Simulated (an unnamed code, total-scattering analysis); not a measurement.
# How far in Q? Transforms of one S(Q) of MgCl2

One neutron S(Q) of MgCl2 at 1050 K, fixed volume (mean pressure 0.6 GPa), simulated by ab initio molecular dynamics with the unnamed code (PBE, plane waves, PAW set soft_1, Langevin thermostat, no spin, fixed volume), is transformed to G(r) = (2/π)∫Q[S − 1]M(Q) sin(Qr) dQ with several cuts, with and without the Lorch function M = sin(πQ/Qmax)/(πQ/Qmax). It is a liquid. First peaks of the pair functions: Mg–Cl 2.36 Å, Cl–Cl 3.55 Å, Mg–Mg 4.43 Å.

```
r (Å)  Qmax 12  Qmax 8  Qmax 20
 0.80    -0.33   -0.32    -0.32
 0.92    -0.43   -0.45    -0.37
 1.04    -0.42   -0.52    -0.41
 1.16    -0.39   -0.49    -0.47
 1.28    -0.49   -0.43    -0.50
 1.40    -0.63   -0.42    -0.56
 1.52    -0.65   -0.52    -0.61
 1.64    -0.57   -0.73    -0.64
 1.76    -0.62   -0.92    -0.72
 1.88    -0.86   -0.92    -0.73
 2.00    -0.92   -0.65    -0.81
 2.12    -0.43   -0.15    -0.64
 2.24     0.43    0.38     0.39
 2.36     1.01    0.69     1.22
 2.48     0.83    0.64     0.79
 2.60     0.09    0.23    -0.06
 2.72    -0.61   -0.35    -0.56
 2.84    -0.91   -0.83    -0.82
 2.96    -0.85   -1.01    -0.88
 3.08    -0.66   -0.82    -0.71
 3.20    -0.38   -0.39    -0.38
 3.32     0.01    0.12     0.04
 3.44     0.44    0.51     0.46
 3.56     0.71    0.71     0.68
 3.68     0.77    0.74     0.73
 3.80     0.70    0.68     0.74
 3.92     0.61    0.58     0.64
 4.04     0.49    0.48     0.45
 4.16     0.33    0.35     0.32
 4.28     0.13    0.18     0.14
 4.40    -0.03    0.00    -0.02
 4.52    -0.15   -0.18    -0.13
 4.64    -0.25   -0.29    -0.28
 4.76    -0.33   -0.35    -0.34
 4.88    -0.39   -0.36    -0.35
 5.00    -0.39   -0.36    -0.40
 5.12    -0.37   -0.35    -0.39
```

One more transform gave, r in Å and G: 0.80 -0.32, 0.92 -0.37, 1.04 -0.41, 1.16 -0.46, 1.28 -0.51, 1.40 -0.56, 1.52 -0.60, 1.64 -0.65, 1.76 -0.72, 1.88 -0.72, 2.00 -0.55, 2.12 -0.20, 2.24 0.23, 2.36 0.49, 2.48 0.43, 2.60 0.09, 2.72 -0.34, 2.84 -0.65, 2.96 -0.72, 3.08 -0.58, 3.20 -0.31, 3.32 0.02, 3.44 0.33, 3.56 0.56, 3.68 0.67, 3.80 0.67, 3.92 0.59, 4.04 0.46, 4.16 0.31, 4.28 0.15, 4.40 0.00.

**Question.** Which cut and window is it, among Qmax = 8, 12, 20 and 30 Å⁻¹?

| transform | first maximum (Å) | G (Å⁻²) | width at half height over the −4πρ₀r line (Å) | ripple below it (Å⁻²) |
| --- | --- | --- | --- | --- |
| Qmax 12 | 2.38 | 1.05 | 0.42 | 0.06 |
| Qmax 8 | 2.42 | 0.72 | 0.55 | 0.11 |
| Qmax 20 | 2.38 | 1.25 | 0.35 | 0.01 |
| Qmax 12, Lorch | 2.38 | 0.51 | 0.58 | 0.01 |

A bare cut folds each peak with a function of width 3.8/Qmax and leaves ripples of period 2π/Qmax; the Lorch function folds with 5.4/Qmax and quenches the ripples. These are rough widths of the folding function; the peak's own width and neighbouring peaks enter the table too. The unknown is Qmax 12, Lorch: ripple period 0.52 Å, resolution width 0.45 Å.

Measured cost of this study's runs, whether or not they are used above (unnamed code, PBE, MgCl2, 123 atoms, k-mesh 1×1×1), all on 1 × NVIDIA GB200 (shared by up to 2 runs) with 16 threads of Arm Neoverse V2, shared host:

| run | cutoff | wall time |
| --- | --- | --- |
| dynamics of 975 steps | 320 eV | 7.6 min |
| dynamics of 2049 steps | 420 eV | 22 min |

[Logs are printed without paths, hosts, clocks, repeated set-up lines and the standing remarks that a program may print on its own settings, such as how far it seeks lower states.]
